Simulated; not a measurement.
# Simulated STM of Ag(110)-(1x3)-Tl surface alloy

Aim: Tersoff-Hamann images and vacuum spectra of Ag(110)-(1x3)-Tl surface alloy.

Calculated with an electronic-structure code; plane-wave DFT, PBE, built-in PAW, in the first sound run; inputs show where later runs differ.

### Step 1. Starting point

The cell holds 15 atoms: 14 Ag and 1 Tl. Cell: a = 12.270 Å, b = 2.892 Å, c = 23.084 Å, α = 90.0°, β = 90.0°, γ = 90.0°. Vacuum lies along c.

### Step 2. Relaxing the slab

The structure is relaxed first, because levels and dipoles at a surface follow the positions of the outer atoms.

File input.yaml:

```yaml
crystal:
  lattice:
    - [12.27, 0.0, 0.0]
    - [0.0, 2.8920667351, 0.0]
    - [0.0, 0.0, 23.0841334701]
  atoms:
    - { symbol: Ag, position: [0.0, 0.0, 0.3682182834] }
    - { symbol: Ag, position: [0.33333333, 0.0, 0.3682182834] }
    - { symbol: Ag, position: [0.66666667, 0.0, 0.3682182834] }
    - { symbol: Ag, position: [0.16666667, 0.5, 0.4308601568] }
    - { symbol: Ag, position: [0.5, 0.5, 0.4308601568] }
    - { symbol: Ag, position: [0.83333333, 0.5, 0.4308601568] }
    - { symbol: Ag, position: [0.0, 0.0, 0.4935020303] }
    - { symbol: Ag, position: [0.33333333, 0.0, 0.4935020303] }
    - { symbol: Ag, position: [0.66666667, 0.0, 0.4935020303] }
    - { symbol: Ag, position: [0.16666667, 0.5, 0.5561439037] }
    - { symbol: Ag, position: [0.5, 0.5, 0.5561439037] }
    - { symbol: Ag, position: [0.83333333, 0.5, 0.5561439037] }
    - { symbol: Ag, position: [0.0, 0.0, 0.6187857772] }
    - { symbol: Ag, position: [0.33333333, 0.0, 0.6187857772] }
    - { symbol: Tl, position: [0.66666667, 0.0, 0.6317817166] }
kpoints:
  mp_grid: { grid: [3, 10, 1] }
hamiltonian:
  xc: pbe
scf:
  occupations: { method: fermi_dirac, width: 0.1 }
  convergence: { dr2_threshold: 1.0e-08 }
efield:
  axis: 3
  dipole_correction: true
  ramp_position: 0.97
  ramp_width: 0.06
relax:
  f_tol: 0.015
  max_steps: 90
  constraints: [{ sites: [0, 1, 2, 3, 4, 5] }]
output:
  write_potential: true
  write_density: true
  volumetric_format: npy
```

On the command line:

```console
$ dft run input.yaml --threads 4 --pin off --max-ram 12288MiB --backend cpu --events-out ev --progress --plain --runs-dir out
```

Numbers of over 12 decimals in the logs are rounded to 6 here.

Output:

```text
Engine: dft, aarch64-unknown-linux-gnu
Pseudopotentials: kind: paw
Pseudopotential: Ag, paw, valence charge 19, recommended cutoff 420 eV (normal), Ag.paw
Pseudopotential: Tl, paw, valence charge 13, recommended cutoff 420 eV (normal), Tl.paw
Functional definition: PBE
  parameter kappa = 0.804
  parameter beta = 0.066725
  exchange = pbe_x(kappa = kappa, mu = beta*pi^2/3)
  correlation = pbe_c(beta = beta)
Crystal: 15 atoms, lattice volume = 819.156 Å³
Basis set: ecut = 420 eV, 16001 PW (Γ), exchange–correlation on 180×40×320 points (8 copies of the dense FFT grid, shifted against one another)
Bands: 168, of which v1, the nominal top of the filled ones, is band 140 counted from 1 (139 counted from 0)
Symmetry: 4 space group operations
Space group: Pmm2 (ITA 25), of the structure as read, at distance tolerance 9.4e-5 Å
k-points: 12 of 30
Non-local potential: Ag, projectors of the file, l = 0: 3, l = 1: 2, l = 2: 2, l = 3: 1
Non-local potential: Tl, projectors of the file, l = 0: 2, l = 1: 2, l = 2: 2, l = 3: 1
PAW form: soft (Blöchl's): semilocal exchange-correlation on the pseudo side does not see the compensation charge
PAW one-centre angular grid: Ag, 590 points (default); XC on 64 Gauss nodes
PAW one-centre angular grid: Tl, 590 points (default); XC on 64 Gauss nodes
Initial density: superposition of atomic densities (neutral atoms: chi_scale 0, normalization atom), corrected by the library's trained network
Initial wavefunctions: pseudopotential atomic-orbital guess
Functional: x = pbe(κ = 0.804, μ = 0.219515), c = pbe(β = 0.066725)
SCF iter   1: F=—  HF=-117708.058541 eV  |F-HF|=—  |Δ(HF+E_count)|=         —  Δρ=1.13e-3  dr2=7.05e-2  ethr=1.77e-3  p=0.013 e·Å  D=2.76e-3 V/Å  ΔV_dip=-0.06 eV  dr2_dipole=1.58e-2  V_vac-E_F(+/−)=3.96/4.02 eV  ⟨swp⟩=7.1  Hψ=8196  notcnv=0  defer=108
efield: sawtooth ramp at fractional position 0.9700 (set: `efield.ramp_position`, or a place that a band, a saddle search or an elastic batch's reference lends), width 0.0600; the density the first Hamiltonian is built on has a dipole p = 0.013 e·Å; the dipole correction subtracts the counter field D = 2.76e-3 V/Å, which shifts the + side's vacuum level by -0.06 eV against the − side's; the planar-averaged density in the ramp window peaks in size at 6.2e-6 e/Å³
preconditioner: auto → LDOS  [metal: Δε(μ)=0.104 eV  Ē_g=9.001 eV  σ=0.100 eV  W_gap=0.24  n_scr=142 (ndim 8)  ℏωp=16.8 eV  f_vac=0.619  D(μ)=5.92/eV (n_scr^D=28)  β→1.0]
SCF iter   2: F=—  HF=-117708.076989 eV  |F-HF|=—  |Δ(HF+E_count)|=   1.84e-2  Δρ=1.09e-3  dr2=1.10e-2  ethr=2.53e-5  p=0.030 e·Å  D=6.58e-3 V/Å  ΔV_dip=-0.15 eV  dr2_dipole=4.94e-5  V_vac-E_F(+/−)=3.98/4.13 eV  ⟨swp⟩=2.2  Hψ=4089  notcnv=0  defer=150
SCF iter   3: F=—  HF=-117708.074968 eV  |F-HF|=—  |Δ(HF+E_count)|=   2.02e-3  Δρ=5.45e-4  dr2=2.89e-3  ethr=3.95e-6  p=0.029 e·Å  D=6.46e-3 V/Å  ΔV_dip=-0.15 eV  dr2_dipole=2.87e-4  V_vac-E_F(+/−)=3.98/4.13 eV  ⟨swp⟩=2.0  Hψ=3568  notcnv=0  defer=150
SCF iter   4: F=—  HF=-117708.074441 eV  |F-HF|=—  |Δ(HF+E_count)|=   5.26e-4  Δρ=1.21e-4  dr2=3.67e-4  ethr=1.04e-6  p=0.031 e·Å  D=6.76e-3 V/Å  ΔV_dip=-0.16 eV  dr2_dipole=6.51e-5  V_vac-E_F(+/−)=3.98/4.13 eV  ⟨swp⟩=2.0  Hψ=2837  notcnv=0  defer=150
SCF iter   5: F=—  HF=-117708.074385 eV  |F-HF|=—  |Δ(HF+E_count)|=   5.65e-5  Δρ=5.77e-5  dr2=3.10e-5  ethr=1.32e-7  p=0.031 e·Å  D=6.95e-3 V/Å  ΔV_dip=-0.16 eV  dr2_dipole=2.30e-6  V_vac-E_F(+/−)=3.98/4.14 eV  ⟨swp⟩=2.0  Hψ=2857  notcnv=0  defer=150
SCF iter   6: F=—  HF=-117708.074473 eV  |F-HF|=—  |Δ(HF+E_count)|=   8.82e-5  Δρ=1.17e-5  dr2=1.83e-6  ethr=1.11e-8  p=0.032 e·Å  D=6.98e-3 V/Å  ΔV_dip=-0.16 eV  dr2_dipole=2.81e-8  V_vac-E_F(+/−)=3.98/4.14 eV  ⟨swp⟩=2.0  Hψ=3320  notcnv=0  defer=150
SCF iter   7: F=—  HF=-117708.074627 eV  |F-HF|=—  |Δ(HF+E_count)|=   1.54e-4  Δρ=4.26e-6  dr2=2.18e-7  ethr=6.56e-10  p=0.032 e·Å  D=6.98e-3 V/Å  ΔV_dip=-0.16 eV  dr2_dipole=1.05e-11  V_vac-E_F(+/−)=3.98/4.14 eV  ⟨swp⟩=2.0  Hψ=3371  notcnv=0  defer=150
SCF iter   8: F=—  HF=-117708.074627 eV  |F-HF|=—  |Δ(HF+E_count)|=   3.80e-8  Δρ=1.65e-6  dr2=2.49e-8  ethr=7.82e-11  p=0.032 e·Å  D=6.97e-3 V/Å  ΔV_dip=-0.16 eV  dr2_dipole=1.25e-10  V_vac-E_F(+/−)=3.98/4.14 eV  ⟨swp⟩=2.2  Hψ=3005  notcnv=0  defer=150
SCF iter   9: F=-117708.074627 eV  HF=-117708.074627 eV  |F-HF|=7.92e-9  |Δ(HF+E_count)|=   1.97e-8  Δρ=5.15e-7  dr2=2.92e-9  ethr=3.58e-12  p=0.032 e·Å  D=6.97e-3 V/Å  ΔV_dip=-0.16 eV  dr2_dipole=1.88e-10  V_vac-E_F(+/−)=3.98/4.14 eV  ⟨swp⟩=8.8  Hψ=11843  notcnv=0
SCF 1 converged in 9 iterations: F = -117708.074627 eV  dr2 = 2.92e-9
  greatest PAW one-centre occupation: 1.000 electrons in one spin orbital (limit 2), on the Ag atom at site 11 (counted from 0), in its partial waves of l = 0
relax step   1: F+E_penalty+E_count = -117708.07462715 eV  Δ(F+E_penalty+E_count) = +0.000e0 eV  max|allowed force component| = 4.486e-1 eV/Å  Δτ_max = 0.0000 Å  (9 SCF iters, accepted)
Initial density: handed on by an earlier stage of this run
Initial wavefunctions: those handed on with the density
iter 1 solved again at ethr=1.51e-5 eV; its pass at ethr=3.10e-3 eV (dr2=4.22e-2 eV) is discarded
SCF iter   1: F=—  HF=-117708.183379 eV  |F-HF|=—  |Δ(HF+E_count)|=         —  Δρ=2.28e-3  dr2=3.81e-2  ethr=1.51e-5  p=0.032 e·Å  D=6.97e-3 V/Å  ΔV_dip=-0.16 eV  dr2_dipole=5.80e-4  V_vac-E_F(+/−)=3.99/4.15 eV  ⟨swp⟩=2.0  Hψ=7978  notcnv=0  defer=158
efield: sawtooth ramp at fractional position 0.9700 (set: `efield.ramp_position`, or a place that a band, a saddle search or an elastic batch's reference lends), width 0.0600; the density the first Hamiltonian is built on has a dipole p = 0.032 e·Å; the dipole correction subtracts the counter field D = 6.97e-3 V/Å, which shifts the + side's vacuum level by -0.16 eV against the − side's; the planar-averaged density in the ramp window peaks in size at 1.2e-6 e/Å³
preconditioner: auto → LDOS  [metal: Δε(μ)=0.131 eV  Ē_g=8.958 eV  σ=0.100 eV  W_gap=0.29  n_scr=142 (ndim 8)  ℏωp=16.8 eV  f_vac=0.615  D(μ)=5.86/eV (n_scr^D=28)  β→1.0]
SCF iter   2: F=—  HF=-117708.181342 eV  |F-HF|=—  |Δ(HF+E_count)|=   2.04e-3  Δρ=1.59e-3  dr2=3.71e-2  ethr=1.37e-5  p=0.039 e·Å  D=8.72e-3 V/Å  ΔV_dip=-0.20 eV  dr2_dipole=4.33e-3  V_vac-E_F(+/−)=3.95/4.15 eV  ⟨swp⟩=2.0  Hψ=3447  notcnv=0  defer=158
SCF iter   3: F=—  HF=-117708.173482 eV  |F-HF|=—  |Δ(HF+E_count)|=   7.86e-3  Δρ=2.69e-4  dr2=1.06e-3  ethr=1.33e-5  p=0.037 e·Å  D=8.26e-3 V/Å  ΔV_dip=-0.19 eV  dr2_dipole=1.52e-4  V_vac-E_F(+/−)=3.96/4.15 eV  ⟨swp⟩=2.0  Hψ=3399  notcnv=0  defer=158
[...]
SCF 3 converged in 8 iterations: F = -117708.191973 eV  dr2 = 9.23e-9
relax step   3: F+E_penalty+E_count = -117708.19197319 eV  Δ(F+E_penalty+E_count) = -1.831e-2 eV  max|allowed force component| = 5.551e-2 eV/Å  Δτ_max = 0.1346 Å  (8 SCF iters, accepted)
SCF iter   1: F=—  HF=-117708.194743 eV  |F-HF|=—  |Δ(HF+E_count)|=         —  Δρ=5.52e-4  dr2=2.71e-3  ethr=8.61e-6  p=0.044 e·Å  D=9.66e-3 V/Å  ΔV_dip=-0.22 eV  dr2_dipole=2.47e-4  V_vac-E_F(+/−)=3.94/4.16 eV  ⟨swp⟩=4.7  Hψ=4918  notcnv=0  defer=166
efield: sawtooth ramp at fractional position 0.9700 (set: `efield.ramp_position`, or a place that a band, a saddle search or an elastic batch's reference lends), width 0.0600; the density the first Hamiltonian is built on has a dipole p = 0.044 e·Å; the dipole correction subtracts the counter field D = 9.66e-3 V/Å, which shifts the + side's vacuum level by -0.22 eV against the − side's; the planar-averaged density in the ramp window peaks in size at 1.3e-6 e/Å³
preconditioner: auto → LDOS  [metal: Δε(μ)=0.143 eV  Ē_g=8.911 eV  σ=0.100 eV  W_gap=0.31  n_scr=142 (ndim 8)  ℏωp=16.8 eV  f_vac=0.611  D(μ)=5.93/eV (n_scr^D=28)  β→1.0]
SCF iter   2: F=—  HF=-117708.194636 eV  |F-HF|=—  |Δ(HF+E_count)|=   1.07e-4  Δρ=3.82e-4  dr2=1.90e-3  ethr=9.71e-7  p=0.047 e·Å  D=1.03e-2 V/Å  ΔV_dip=-0.24 eV  dr2_dipole=1.53e-5  V_vac-E_F(+/−)=3.93/4.17 eV  ⟨swp⟩=2.1  Hψ=3840  notcnv=0  defer=166
SCF iter   3: F=—  HF=-117708.194182 eV  |F-HF|=—  |Δ(HF+E_count)|=   4.55e-4  Δρ=8.80e-5  dr2=7.02e-5  ethr=6.81e-7  p=0.047 e·Å  D=1.03e-2 V/Å  ΔV_dip=-0.24 eV  dr2_dipole=3.05e-7  V_vac-E_F(+/−)=3.93/4.17 eV  ⟨swp⟩=2.0  Hψ=3359  notcnv=0  defer=166
SCF iter   4: F=—  HF=-117708.194261 eV  |F-HF|=—  |Δ(HF+E_count)|=   7.90e-5  Δρ=5.00e-5  dr2=2.34e-5  ethr=2.51e-8  p=0.047 e·Å  D=1.04e-2 V/Å  ΔV_dip=-0.24 eV  dr2_dipole=4.57e-7  V_vac-E_F(+/−)=3.93/4.17 eV  ⟨swp⟩=3.0  Hψ=3845  notcnv=0  defer=166
SCF iter   5: F=—  HF=-117708.194405 eV  |F-HF|=—  |Δ(HF+E_count)|=   1.44e-4  Δρ=1.22e-5  dr2=2.88e-6  ethr=8.39e-9  p=0.047 e·Å  D=1.04e-2 V/Å  ΔV_dip=-0.24 eV  dr2_dipole=1.67e-7  V_vac-E_F(+/−)=3.93/4.17 eV  ⟨swp⟩=2.0  Hψ=2943  notcnv=0  defer=166
SCF iter   6: F=—  HF=-117708.194405 eV  |F-HF|=—  |Δ(HF+E_count)|=   4.19e-7  Δρ=5.91e-6  dr2=4.20e-7  ethr=1.03e-9  p=0.047 e·Å  D=1.04e-2 V/Å  ΔV_dip=-0.24 eV  dr2_dipole=2.90e-8  V_vac-E_F(+/−)=3.93/4.17 eV  ⟨swp⟩=2.0  Hψ=2882  notcnv=0  defer=166
SCF iter   7: F=—  HF=-117708.194405 eV  |F-HF|=—  |Δ(HF+E_count)|=   5.51e-8  Δρ=1.15e-6  dr2=2.66e-8  ethr=1.50e-10  p=0.047 e·Å  D=1.04e-2 V/Å  ΔV_dip=-0.24 eV  dr2_dipole=4.94e-9  V_vac-E_F(+/−)=3.93/4.17 eV  ⟨swp⟩=2.0  Hψ=2897  notcnv=0  defer=166
SCF iter   8: F=-117708.194405 eV  HF=-117708.194405 eV  |F-HF|=2.85e-9  |Δ(HF+E_count)|=   1.73e-8  Δρ=3.41e-7  dr2=1.30e-9  ethr=3.58e-12  p=0.047 e·Å  D=1.04e-2 V/Å  ΔV_dip=-0.24 eV  dr2_dipole=6.07e-11  V_vac-E_F(+/−)=3.93/4.17 eV  ⟨swp⟩=8.6  Hψ=11885  notcnv=0
SCF 4 converged in 8 iterations: F = -117708.194405 eV  dr2 = 1.30e-9
  greatest PAW one-centre occupation: 1.000 electrons in one spin orbital (limit 2), on the Ag atom at site 9 (counted from 0), in its partial waves of l = 0
relax step   4: F+E_penalty+E_count = -117708.19440518 eV  Δ(F+E_penalty+E_count) = -2.432e-3 eV  max|allowed force component| = 7.248e-3 eV/Å  Δτ_max = 0.0646 Å  (8 SCF iters, accepted)
NSCF: frozen V_eff on 12 k-points
the band table was solved once a step of the walk had ended and its energy, with any forces and stress, was formed, with the checks that follow a solve (9648 applications of the Hamiltonian). They found nothing against the state; the energy, forces and stress were not computed again (output.eigenvalues in the input reference)
WARN: The output density's exchange-correlation potential varies sharply where the density is thin. Do not read a vacuum level from v_tot or v_xc, or from such a field of the output density. On a cell that repeats whose density bears no net charge and no dipole along the vacuum's axis use v_es (v_loc + v_h of the components); under efield.dipole_correction with no amplitude use v_es + v_field, which holds any externa [...]
SCF converged after 8 iterations
Free energy (F): -117708.194405 eV
Harris-Foulkes:  -117708.194405 eV  (|F-HF|=2.85e-9)
Internal energy: -117708.006369 eV  (E = F + TS)
E sigma→0 (E₀):  -117708.100387 eV
Entropy (-TS):   -0.188036 eV (-12.536 meV/atom)
Fermi energy:    2.721691 eV
Dipole field:    D = 0.010375 V/Å  (p = 0.046968 e·Å, saw-weighted, corrected)
Work function:   Φ+ = 3.9277 eV   Φ− = 4.1672 eV
Levels:          The Fermi level and band energies are counted from a zero that moves with the ramp; work functions are not
--- Per-component energies (eV) ---
  E_band       = -7221.872294
  E_kinetic    = 7713.207618
  E_local      = -388198.623859  (includes V_loc(G=0)·N_el)
  E_nonlocal   = 1442.038637
  E_hartree    = 190642.716902
  E_xc         = -2810.690647
  E_vxc        = -3418.951124  (∫ρ·V_xc dr)
  E_paw        = -64798.702934  (= ΣΔE_a)
  E_vpaw       = -6045.373568  (= ΣTr[D̂ρ^β])
  E_aug_tail   = 0.004554  (compensation charges beyond the density's cutoff)
  E_efield     = 0.000244  (sawtooth field / dipole correction)
  E_vefield    = 0.386889  (∫n·V_field dr)
  E_ewald      = 138302.043116
  E_smearing   = -0.188036  (= −TS)
  E_closure    = -0.000000  (closes the sum)
  Σ components = -117708.194405   (vs F -117708.194405, Δ=0.00e0)
--- Forces (eV/Å), atoms counted from 1 ---
  atom   1  Ag    -0.01587730     0.00000000     0.12844241
  atom   2  Ag     0.01587730     0.00000000     0.12844241
  atom   3  Ag     0.00000000     0.00000000     0.14216326
  atom   4  Ag     0.00000000     0.00000000    -0.14230361
  atom   5  Ag     0.04896011     0.00000000    -0.13568984
  atom   6  Ag    -0.04896011     0.00000000    -0.13568984
  atom   7  Ag    -0.00097176     0.00000000     0.00266097
  atom   8  Ag     0.00097176     0.00000000     0.00266097
  atom   9  Ag     0.00000000     0.00000000     0.00210988
  atom  10  Ag     0.00000000     0.00000000     0.00200017
  atom  11  Ag     0.00724831     0.00000000     0.00415600
  atom  12  Ag    -0.00724831     0.00000000     0.00415600
  atom  13  Ag    -0.00409268     0.00000000     0.00046591
  atom  14  Ag     0.00409268     0.00000000     0.00046591
  atom  15  Tl     0.00000000     0.00000000    -0.00403366
  max |Σ_I F_I| component: 6.94e-6 eV/Å
--- Band table (eV; the first three rows and the last of 12) ---
  k-point 0: bands = [... 136 lower, -0.1049, 0.1312, 1.1952, 1.2915, 1.5748, 1.6398, 2.3488, 2.8888, ... 24 higher]
  k-point 1: bands = [... 136 lower, 0.0132, 0.4639, 1.4389, 1.6576, 1.8983, 1.9529, 2.6549, 3.1811, ... 24 higher]
  k-point 2: bands = [... 136 lower, 0.6676, 1.1162, 2.0263, 2.4467, 2.6611, 2.7145, 3.3916, 3.8742, ... 24 higher]
  k-point 11: bands = [... 136 lower, 2.8919, 3.3226, 3.3674, 3.6811, 3.9756, 4.2405, 4.4716, 5.0304, ... 24 higher]
--- Relaxed structure (4 steps of the walk, 4 accepted, 0 SCFs on fresh bases) ---
  F+E_penalty+E_count = -117708.19440518 eV   max|allowed force component| = 7.248e-3 eV/Å
  atoms:
    - { symbol: Ag, position: [1.666666671340522e-9, 0.0, 0.368218] }
    - { symbol: Ag, position: [0.333333, 0.0, 0.368218] }
    - { symbol: Ag, position: [0.666667, 0.0, 0.368218] }
    - { symbol: Ag, position: [0.166667, 0.5, 0.430860] }
    - { symbol: Ag, position: [0.500000, 0.5, 0.430860] }
    - { symbol: Ag, position: [0.833333, 0.5, 0.430860] }
    - { symbol: Ag, position: [0.000697797, 0.0, 0.495230] }
    - { symbol: Ag, position: [0.332636, 0.0, 0.495230] }
    - { symbol: Ag, position: [0.666667, 0.0, 0.498137] }
    - { symbol: Ag, position: [0.166667, 0.5, 0.562134] }
    - { symbol: Ag, position: [0.500832, 0.5, 0.561292] }
    - { symbol: Ag, position: [0.832501, 0.5, 0.561292] }
    - { symbol: Ag, position: [-0.000975879, 0.0, 0.621321] }
    - { symbol: Ag, position: [0.334309, 0.0, 0.621321] }
    - { symbol: Tl, position: [0.666667, 0.0, 0.648922] }
```

Wall time 3.3 min (4 threads of Arm Neoverse V2, shared host); peak memory 3.1 GiB; 12 min of CPU time.

The steps of the relaxation:

| step | energy less that of the first step (eV) | largest force component (eV/Å) |
| --- | --- | --- |
| 1 | 0.0000 | 0.4486 |
| 2 | -0.0990 | 0.1711 |
| 3 | -0.1173 | 0.0555 |
| 4 | -0.1198 | 0.0072 |

Forces are held to the 4 operations that the run works with; a distortion that breaks them can't arise in this run.

The atoms that moved most (Å):

| atom | dx | dy | dz | length |
| --- | --- | --- | --- | --- |
| Tl15 | 0.000 | 0.000 | 0.396 | 0.396 |
| Ag10 | 0.000 | 0.000 | 0.138 | 0.138 |
| Ag11 | 0.010 | 0.000 | 0.119 | 0.119 |
| Ag12 | -0.010 | 0.000 | 0.119 | 0.119 |
| Ag9 | 0.000 | 0.000 | 0.107 | 0.107 |
| Ag14 | 0.012 | 0.000 | 0.059 | 0.060 |
| Ag13 | -0.012 | 0.000 | 0.059 | 0.060 |
| Ag7 | 0.009 | 0.000 | 0.040 | 0.041 |

Numbers from this step:

```yaml
energy_at_zero_smearing: -117708.1004 eV
work_function_upper_face: 3.928 eV
work_function_lower_face: 4.167 eV
dipole_along_the_normal: 0.04697 e·Å
step_between_the_vacuum_levels: -0.2395 eV
```

The relaxation took 4 steps and lowered the energy by 0.12 eV; the largest force on the free atoms ends at 0.0072 eV/Å.

The work function of the upper face is 3.93 eV.

[end of part 1 of 3]

[Logs are printed without paths, hosts, clocks, repeated set-up lines and the standing remarks that a program may print on its own settings, such as how far it seeks lower states.]

[Hosts, paths, dates, database ids (printed as entryN), source tags and the programs' standing remarks are cut or masked in the printed files.]
